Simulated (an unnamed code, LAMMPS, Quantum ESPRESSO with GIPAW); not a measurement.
# Si8Ba8O24: from melt to NMR spectrum, part 2 of 3

LAMMPS, the unnamed code and Quantum ESPRESSO with GIPAW; PBEsol.

So far: Melt and quench; Relaxation by DFT.

### 2. Relaxation by DFT (continued)

Level of this step: DFT, PBEsol, plane-wave PAW, default files, scalar-relativistic, relaxation (unnamed code).

The steps of the relaxation (22 of 26):

| step | energy less that of the first step (eV) | largest force component (eV/Å) | pressure (GPa) | volume (Å³) |
| --- | --- | --- | --- | --- |
| 1 | 0.0000 | 2.8835 | 1.28 | 689.35 |
| 2 | -2.5619 | 1.3903 | 5.27 | 631.24 |
| 3 | -3.2154 | 0.9641 | 3.13 | 632.32 |
| 5 | -3.9361 | 0.2176 | -0.11 | 642.95 |
| 6 | -3.9969 | 0.2448 | 0.00 | 647.77 |
| 7 | -4.0726 | 0.2372 | -0.13 | 656.75 |
| 8 | -4.1102 | 0.2214 | -0.06 | 660.01 |
| 9 | -4.1306 | 0.2690 | -0.25 | 662.54 |
| 11 | -4.2300 | 0.3416 | -0.13 | 665.49 |
| 12 | -4.2780 | 0.1448 | 0.21 | 669.21 |
| 13 | -4.2840 | 0.2348 | -0.02 | 672.92 |
| 14 | -4.2907 | 0.2466 | -0.22 | 675.89 |
| 15 | -4.3422 | 0.1811 | -0.16 | 677.13 |
| 16 | -4.3792 | 0.5206 | -0.23 | 676.72 |
| 18 | -4.4968 | 0.1546 | 0.09 | 666.66 |
| 19 | -4.5267 | 0.1886 | 0.02 | 663.02 |
| 20 | -4.5759 | 0.1721 | 0.11 | 655.81 |
| 21 | -4.6042 | 0.0886 | 0.11 | 655.34 |
| 22 | -4.6077 | 0.0255 | -0.05 | 656.02 |
| 24 | -4.8981 | 0.1103 | 0.03 | 659.49 |
| 25 | -4.9137 | 0.0306 | -0.01 | 659.70 |
| 26* | -4.9374 | 0.0300 | 0.04 | 659.70 |

Relaxation steps marked * repeat the geometry before them on a plane-wave basis chosen anew for their cell, so energy and pressure can jump there. Other such steps can lie between the rows shown.

| cell as run | before | after | change |
| --- | --- | --- | --- |
| a (Å) | 8.834 | 8.035 | -9.0 % |
| b (Å) | 8.834 | 9.651 | +9.2 % |
| c (Å) | 8.834 | 8.648 | -2.1 % |
| α (°) | 90.00 | 95.15 | +5.7 % |
| β (°) | 90.00 | 92.68 | +3.0 % |
| γ (°) | 90.00 | 81.25 | -9.7 % |
| volume (Å³/atom) | 17.23 | 16.49 | -4.3 % |

The atoms that moved most (Å, as changes of fractional coordinates times the final cell):

| atom | dx | dy | dz | length |
| --- | --- | --- | --- | --- |
| O34 | 0.794 | 1.182 | -0.862 | 1.664 |
| O39 | -0.192 | 1.170 | 0.624 | 1.340 |
| O20 | -0.904 | -0.618 | 0.487 | 1.198 |
| Ba13 | 0.006 | -0.768 | 0.815 | 1.120 |
| O33 | -0.345 | 0.855 | -0.056 | 0.924 |
| Ba10 | 0.066 | 0.530 | -0.720 | 0.896 |
| O25 | 0.066 | -0.862 | -0.036 | 0.865 |
| O22 | 0.675 | 0.269 | -0.448 | 0.853 |

The relaxed structure:

```cif
data_structure
_symmetry_space_group_name_H-M 'P 1'
_symmetry_Int_Tables_number 1
_cell_length_a 8.0347
_cell_length_b 9.6507
_cell_length_c 8.6477
_cell_angle_alpha 95.146
_cell_angle_beta 92.683
_cell_angle_gamma 81.250
_cell_volume 659.70
loop_
_atom_site_label
_atom_site_type_symbol
_atom_site_fract_x
_atom_site_fract_y
_atom_site_fract_z
_atom_site_occupancy
Si1 Si 0.14231 0.28947 0.62658 1
Si2 Si 0.72891 0.79602 0.62439 1
Si3 Si 0.50787 0.53515 0.01710 1
Si4 Si 0.63041 0.07490 0.08547 1
Si5 Si 0.15373 0.02884 0.38555 1
Si6 Si 0.76341 0.03589 0.40571 1
Si7 Si 0.16405 0.54075 0.14431 1
Si8 Si 0.46357 0.82877 0.87800 1
Ba9 Ba 0.65589 0.19537 0.75675 1
Ba10 Ba 0.87575 0.52752 0.81756 1
Ba11 Ba 0.87299 0.42309 0.32984 1
Ba12 Ba 0.48683 0.77871 0.30685 1
Ba13 Ba 0.00635 0.86770 0.04156 1
Ba14 Ba 0.40103 0.34551 0.36703 1
Ba15 Ba 0.21729 0.16305 0.96505 1
Ba16 Ba 0.15274 0.72800 0.58839 1
O17 O 0.67145 0.97975 0.23999 1
O18 O 0.71291 0.20147 0.44756 1
O19 O 0.60620 0.44382 0.87621 1
O20 O 0.98011 0.61544 0.08473 1
O21 O 0.96304 0.97471 0.38734 1
O22 O 0.10160 0.45235 0.57779 1
O23 O 0.33335 0.24496 0.69171 1
O24 O 0.30008 0.53884 0.00234 1
O25 O 0.80522 0.10027 0.01820 1
O26 O 0.54090 0.97060 0.95049 1
O27 O 0.12262 0.19739 0.45103 1
O28 O 0.53249 0.70597 0.99643 1
O29 O 0.27590 0.92715 0.49158 1
O30 O 0.14628 0.37800 0.17145 1
O31 O 0.23538 0.61952 0.30343 1
O32 O 0.21037 0.01034 0.20737 1
O33 O 0.99878 0.26481 0.74541 1
O34 O 0.75933 0.66654 0.49283 1
O35 O 0.49131 0.20939 0.11583 1
O36 O 0.55101 0.78110 0.70851 1
O37 O 0.57929 0.51058 0.19225 1
O38 O 0.88169 0.79819 0.75201 1
O39 O 0.69190 0.94815 0.53928 1
O40 O 0.26287 0.85872 0.85974 1
```

### 3. Electric field gradients

Nuclei with spin above ½ feel the field gradient, which sets the width and offset of their lines. It is a ground-state property, so one SCF run gives it.

This step: DFT, PBEsol, plane-wave PAW, default files, scalar-relativistic, field gradients, on the relaxed atoms.

The input, input.yaml:

```yaml
crystal:
  lattice:
    - [8.00512125, 0.66518996, -0.1793243]
    - [0.66518996, 9.6193122, -0.40352363]
    - [-0.1793243, -0.40352363, 8.63638664]
  atoms:
    - { symbol: Si, position: [0.14230598, 0.28946656, 0.62657534] }
    - { symbol: Si, position: [0.72890883, 0.7960166, 0.62438513] }
[... 32 atom lines left out ...]
    - { symbol: O, position: [0.49131385, 0.20938995, 0.11583137] }
    - { symbol: O, position: [0.55101024, 0.78109959, 0.70850834] }
    - { symbol: O, position: [0.57929205, 0.51057509, 0.19225233] }
    - { symbol: O, position: [0.88168935, 0.79818741, 0.75200535] }
    - { symbol: O, position: [0.69190295, 0.94815237, 0.53927765] }
    - { symbol: O, position: [0.26286856, 0.8587236, 0.85974014] }
  symmetry: { detect: false }
kpoints:
  mp_grid: { grid: [2, 2, 2] }
scf:
  occupations: { method: fixed }
hamiltonian:
  xc: pbesol
output:
  forces: true
  stress: true
  efg: { quadrupole_moments_barn: { Ba: 0.236, O: -0.02558 } }
  write_density: true
  write_potential: true
  elf: true
  volumetric_format: npy
```

Command:

```console
> dft run input.yaml --threads 8 --pin off --max-ram 14336MiB --backend cpu --events-out ev --progress --plain --runs-dir out
```

Numbers of over 12 decimals in the logs are rounded to 6 here.

Log:

```text
[... set-up, SCF cycles and energies left out ...]
--- PAW observables at the nuclei: V_zz in 10²¹ V/m², potentials from the cell's mean, atoms counted from 1 ---
  atom   1  Si V_zz =    +3.630590   η = 0.5050   by run symmetry: not_imposed
            electrostatic potential = -1359.689228 V   contact ρ = none
  atom   2  Si V_zz =    -3.464509   η = 0.5740   by run symmetry: not_imposed
            electrostatic potential = -1358.726782 V   contact ρ = none
  atom   3  Si V_zz =    +4.508870   η = 0.8987   by run symmetry: not_imposed
            electrostatic potential = -1359.000295 V   contact ρ = none
  atom   4  Si V_zz =    -5.029098   η = 0.6298   by run symmetry: not_imposed
            electrostatic potential = -1358.982573 V   contact ρ = none
  atom   5  Si V_zz =    +4.046942   η = 0.7109   by run symmetry: not_imposed
            electrostatic potential = -1359.245048 V   contact ρ = none
  atom   6  Si V_zz =    -3.225494   η = 0.3128   by run symmetry: not_imposed
            electrostatic potential = -1358.129213 V   contact ρ = none
  atom   7  Si V_zz =    +2.318229   η = 0.4435   by run symmetry: not_imposed
            electrostatic potential = -1359.587641 V   contact ρ = none
  atom   8  Si V_zz =    -3.366372   η = 0.3058   by run symmetry: not_imposed
            electrostatic potential = -1358.358821 V   contact ρ = none
  atom   9  Ba V_zz =   +11.668765   η = 0.5879   by run symmetry: not_imposed   C_q = +66.5873 MHz
            electrostatic potential = -9622.547431 V   contact ρ = none
  atom  10  Ba V_zz =   +11.974219   η = 0.2504   by run symmetry: not_imposed   C_q = +68.3303 MHz
            electrostatic potential = -9622.575491 V   contact ρ = none
  atom  11  Ba V_zz =   -14.694546   η = 0.2406   by run symmetry: not_imposed   C_q = -83.8538 MHz
            electrostatic potential = -9622.230927 V   contact ρ = none
  atom  12  Ba V_zz =   -13.767761   η = 0.9024   by run symmetry: not_imposed   C_q = -78.5651 MHz
            electrostatic potential = -9622.590106 V   contact ρ = none
  atom  13  Ba V_zz =   -11.209052   η = 0.5630   by run symmetry: not_imposed   C_q = -63.9639 MHz
            electrostatic potential = -9622.732346 V   contact ρ = none
  atom  14  Ba V_zz =   +14.235612   η = 0.4061   by run symmetry: not_imposed   C_q = +81.2349 MHz
            electrostatic potential = -9622.361895 V   contact ρ = none
  atom  15  Ba V_zz =   -16.865835   η = 0.5093   by run symmetry: not_imposed   C_q = -96.2441 MHz
            electrostatic potential = -9622.800710 V   contact ρ = none
  atom  16  Ba V_zz =   +23.070749   η = 0.2360   by run symmetry: not_imposed   C_q = +131.6522 MHz
            electrostatic potential = -9622.433183 V   contact ρ = none
  atom  17  O  V_zz =    +6.984281   η = 0.6019   by run symmetry: not_imposed   C_q = -4.3199 MHz
            electrostatic potential = -621.348543 V   contact ρ = none
  atom  18  O  V_zz =    +4.781926   η = 0.2346   by run symmetry: not_imposed   C_q = -2.9577 MHz
            electrostatic potential = -622.631182 V   contact ρ = none
  atom  19  O  V_zz =    +4.873640   η = 0.1769   by run symmetry: not_imposed   C_q = -3.0145 MHz
            electrostatic potential = -623.236408 V   contact ρ = none
  atom  20  O  V_zz =    +3.921399   η = 0.4177   by run symmetry: not_imposed   C_q = -2.4255 MHz
            electrostatic potential = -623.203480 V   contact ρ = none
  atom  21  O  V_zz =    +7.640974   η = 0.2499   by run symmetry: not_imposed   C_q = -4.7261 MHz
            electrostatic potential = -621.651791 V   contact ρ = none
  atom  22  O  V_zz =    +3.528761   η = 0.2856   by run symmetry: not_imposed   C_q = -2.1826 MHz
            electrostatic potential = -623.250563 V   contact ρ = none
  atom  23  O  V_zz =    +3.942021   η = 0.7879   by run symmetry: not_imposed   C_q = -2.4382 MHz
            electrostatic potential = -623.567075 V   contact ρ = none
  atom  24  O  V_zz =    +7.526331   η = 0.3277   by run symmetry: not_imposed   C_q = -4.6552 MHz
            electrostatic potential = -622.202375 V   contact ρ = none
  atom  25  O  V_zz =    +4.307284   η = 0.2156   by run symmetry: not_imposed   C_q = -2.6641 MHz
[...]
atom  26  O  V_zz =    +8.525217   η = 0.2832   by run symmetry: not_imposed   C_q = -5.2730 MHz
[...]
atom  27  O  V_zz =    +7.413772   η = 0.2392   by run symmetry: not_imposed   C_q = -4.5856 MHz
[...]
atom  28  O  V_zz =    +7.830814   η = 0.2288   by run symmetry: not_imposed   C_q = -4.8435 MHz
[...]
atom  29  O  V_zz =    +4.073842   η = 0.1922   by run symmetry: not_imposed   C_q = -2.5198 MHz
[...]
atom  30  O  V_zz =    +3.974049   η = 0.0816   by run symmetry: not_imposed   C_q = -2.4580 MHz
[...]
atom  31  O  V_zz =    +4.237664   η = 0.4785   by run symmetry: not_imposed   C_q = -2.6211 MHz
[...]
atom  32  O  V_zz =    +3.911832   η = 0.1791   by run symmetry: not_imposed   C_q = -2.4196 MHz
[...]
atom  33  O  V_zz =    +4.150472   η = 0.3263   by run symmetry: not_imposed   C_q = -2.5672 MHz
            electrostatic potential = -623.260597 V   contact ρ = none
  atom  34  O  V_zz =    +3.704207   η = 0.0990   by run symmetry: not_imposed   C_q = -2.2911 MHz
            electrostatic potential = -622.937225 V   contact ρ = none
  atom  35  O  V_zz =    +3.792253   η = 0.6870   by run symmetry: not_imposed   C_q = -2.3456 MHz
            electrostatic potential = -623.289722 V   contact ρ = none
  atom  36  O  V_zz =    +8.229977   η = 0.3271   by run symmetry: not_imposed   C_q = -5.0904 MHz
            electrostatic potential = -621.660289 V   contact ρ = none
  atom  37  O  V_zz =    +5.083842   η = 0.1034   by run symmetry: not_imposed   C_q = -3.1445 MHz
            electrostatic potential = -623.259946 V   contact ρ = none
  atom  38  O  V_zz =    +4.385877   η = 0.0952   by run symmetry: not_imposed   C_q = -2.7128 MHz
            electrostatic potential = -622.788984 V   contact ρ = none
  atom  39  O  V_zz =    +8.632523   η = 0.1018   by run symmetry: not_imposed   C_q = -5.3394 MHz
            electrostatic potential = -621.335473 V   contact ρ = none
  atom  40  O  V_zz =    +4.461260   η = 0.4585   by run symmetry: not_imposed   C_q = -2.7594 MHz
            electrostatic potential = -622.980160 V   contact ρ = none
--- Band table (eV; the first three rows and the last of 8) ---
[...]
```

Elapsed: 29 s, on 8 threads of Arm Neoverse N1, shared host; peak memory 4.1 GiB; 3.6 min of CPU time.

The largest coupling is 131.7 MHz, on Ba16 (Ba[7]).

### 4. The SCF step for GIPAW

gipaw.x reads the ground state of pw.x, so the SCF is repeated there with files that carry the core reconstruction and a tight threshold. One k-point at (¼, ¼, ¼) stands for the zone, which converges faster than Γ at the same cost.

A patched development version of Quantum ESPRESSO. The PAW files were made with ld1.x from the pslibrary 1.0.0 recipes, with GIPAW reconstruction switched on.

The input, scf.in:

```
&control
  calculation = 'scf'
  prefix = 'x'
  outdir = './tmp/'
  pseudo_dir = './'
/
&system
  ibrav = 0
  nat = 40
  ntyp = 3
  ecutwfc = 50
  ecutrho = 330
  nbnd = 128
  nosym = .true.
/
&electrons
  conv_thr = 1.0d-09
  mixing_beta = 0.7
  electron_maxstep = 100
/
ATOMIC_SPECIES
  Si 28.085 Si.pbesol-n-kjpaw_psl.1.0.0-gipaw.UPF
  Ba 137.327 Ba.pbesol-spn-kjpaw_psl.1.0.0-gipaw.UPF
  O 15.999 O.pbesol-n-kjpaw_psl.1.0.0-gipaw.UPF
CELL_PARAMETERS angstrom
  8.00512125 0.66518996 -0.17932430
  0.66518996 9.61931220 -0.40352363
  -0.17932430 -0.40352363 8.63638664
ATOMIC_POSITIONS crystal
  Si 0.14230598 0.28946656 0.62657534
  Si 0.72890883 0.79601660 0.62438513
  Si 0.50787332 0.53515223 0.01710269
  Si 0.63040871 0.07489964 0.08547230
  Si 0.15373123 0.02884044 0.38554825
  Si 0.76341381 1.03588559 0.40570529
  Si 0.16405285 0.54075390 0.14431007
  Si 0.46356901 0.82877227 0.87800306
  Ba 0.65589339 0.19537118 0.75675373
  Ba 0.87574624 0.52752071 0.81755836
  Ba 0.87299115 0.42308970 0.32984318
  Ba 0.48683213 0.77871479 0.30685466
  Ba 1.00635482 0.86770417 1.04155975
  Ba 0.40102755 0.34550628 0.36703352
  Ba 0.21729352 0.16304705 0.96505483
  Ba 0.15274489 0.72800476 0.58838715
  O 0.67144742 0.97975128 0.23998986
  O 0.71290813 0.20147381 0.44755953
  O 0.60620153 0.44382146 0.87620613
  O -0.01989112 0.61543632 0.08472896
  O 0.96304141 0.97471021 0.38734134
  O 0.10160065 0.45235104 0.57779245
  O 0.33334797 0.24495836 0.69171258
  O 0.30008278 0.53884270 0.00234066
  O 0.80521518 0.10027186 0.01820484
  O 0.54089765 -0.02940366 0.95049335
  O 0.12261736 0.19738624 0.45102694
  O 0.53249473 0.70597051 0.99643088
  O 0.27589929 0.92714544 0.49158084
  O 0.14628000 0.37800239 0.17145277
  O 0.23537985 0.61951919 0.30343454
  O 0.21036787 0.01034348 0.20737421
  O -0.00121996 0.26480817 0.74540754
  O 0.75932683 0.66653730 0.49283406
  O 0.49131385 0.20938995 0.11583137
  O 0.55101024 0.78109959 0.70850834
  O 0.57929205 0.51057509 0.19225233
  O 0.88168935 0.79818741 0.75200535
  O 0.69190295 0.94815237 0.53927765
  O 0.26286856 0.85872360 0.85974014
K_POINTS crystal
  1
  0.25 0.25 0.25 1
```

Command:

```console
> mpirun -np 8 pw.x -in scf.in > scf.out
```

Log:

```text
[...]
as large as its charge; the limit is 4.5
     Functions over the limit replaced by smooth ones with the moment of the charge, as mend_augmentation asks: 4
     This moves results (see INPUT_PW). Waves and levels in the save fit builds from 8.0dev_s219 on

     bravais-lattice index     =            0
     lattice parameter (alat)  =      15.1834  a.u.
     unit-cell volume          =    4451.8513 (a.u.)^3
     number of atoms/cell      =           40
     number of atomic types    =            3
     number of electrons       =       256.00
     number of Kohn-Sham states=          128
     kinetic-energy cutoff     =      50.0000  Ry
     charge density cutoff     =     330.0000  Ry
     scf convergence threshold =      1.0E-09
     mixing beta               =       0.7000
     number of iterations used =            8  plain     mixing
     Exchange-correlation= SLA-PW-PSX-PSC
                           (   1   4  10   8   0   0   0)
[...]
Si                4.00    28.08500     Si( 1.00)
     Ba               10.00   137.32700     Ba( 1.00)
     O                 6.00    15.99900     O ( 1.00)

     No symmetry found
[...]
number of k points=     1
[...]
Dense  grid:   450635 G-vectors     FFT dimensions: (  90, 108,  96)

     Smooth grid:   212617 G-vectors     FFT dimensions: (  72,  90,  75)

     Check: negative core charge=   -0.000003

     Initial potential from superposition of free atoms

     starting charge     255.8703, renormalised to     256.0000
     Starting wfcs are  168 randomized atomic wfcs

     Self-consistent Calculation

     iteration #  1     ecut=    50.00 Ry     beta= 0.70
     Davidson diagonalization with overlap
     ethr =  1.00E-02,  avg # of iterations =  2.0

     total energy              =   -4785.75229116 Ry
     estimated scf accuracy    <      14.32155723 Ry

     iteration #  2     ecut=    50.00 Ry     beta= 0.70
     Davidson diagonalization with overlap
     ethr =  5.59E-03,  avg # of iterations =  5.0

     total energy              =   -4793.03312252 Ry
     estimated scf accuracy    <      19.27655161 Ry

     iteration #  3     ecut=    50.00 Ry     beta= 0.70
     Davidson diagonalization with overlap
     ethr =  5.59E-03,  avg # of iterations =  2.0

     total energy              =   -4791.80211634 Ry
     estimated scf accuracy    <       4.87758485 Ry

     iteration #  4     ecut=    50.00 Ry     beta= 0.70
     Davidson diagonalization with overlap
     ethr =  1.91E-03,  avg # of iterations =  7.0

     total energy              =   -4795.66637576 Ry
     estimated scf accuracy    <       4.54441186 Ry

     iteration #  5     ecut=    50.00 Ry     beta= 0.70
     Davidson diagonalization with overlap
     ethr =  1.78E-03,  avg # of iterations =  1.0

     total energy              =   -4795.00983398 Ry
     estimated scf accuracy    <       1.67700772 Ry

     iteration #  6     ecut=    50.00 Ry     beta= 0.70
     Davidson diagonalization with overlap
     ethr =  6.55E-04,  avg # of iterations =  5.0

     total energy              =   -4795.97241879 Ry
     estimated scf accuracy    <       0.33340666 Ry

[...]
total energy              =   -4795.97556377 Ry
[...]
iteration # 26     ecut=    50.00 Ry     beta= 0.70
     Davidson diagonalization with overlap
     ethr =  8.61E-11,  avg # of iterations =  4.0

     total energy              =   -4795.97556384 Ry
     estimated scf accuracy    <          5.0E-09 Ry

     iteration # 27     ecut=    50.00 Ry     beta= 0.70
     Davidson diagonalization with overlap
     ethr =  1.96E-12,  avg # of iterations =  9.0

     total energy              =   -4795.97556385 Ry
     estimated scf accuracy    <       0.00000002 Ry

     iteration # 28     ecut=    50.00 Ry     beta= 0.70
     Davidson diagonalization with overlap
     ethr =  1.96E-12,  avg # of iterations =  6.0

     End of self-consistent calculation
     [one-electron energies left out]

!    total energy              =   -4795.97556385 Ry
     total all-electron energy =   -138356.922754 Ry
     estimated scf accuracy    <          7.7E-10 Ry

     The total energy is the sum of the following terms:
     one-electron contribution =    -418.72227015 Ry
     hartree contribution      =     365.11771177 Ry
     xc contribution           =    -391.04735045 Ry
     ewald contribution        =    -905.84590418 Ry
     one-center paw contrib.   =   -3445.47775084 Ry

     convergence has been achieved in  28 iterations
[...]
JOB DONE.
```

[end of part 2 of 3]

[Banner, clock, file and message-heading lines were taken out of the pw.x and gipaw.x logs.]

[Logs are printed without paths, hosts, clocks, repeated set-up lines and the standing remarks that a program may print on its own settings, such as how far it seeks lower states.]

[Hosts, paths, dates, database ids (printed as entryN), source tags and the programs' standing remarks are cut or masked in the printed files.]

[Where a shifted k mesh is named, it is that of the shielding runs; field gradients and relaxations by the unnamed code can have run on the unshifted mesh.]

[This study's Quantum ESPRESSO runs used a patched development version (8.0dev).]
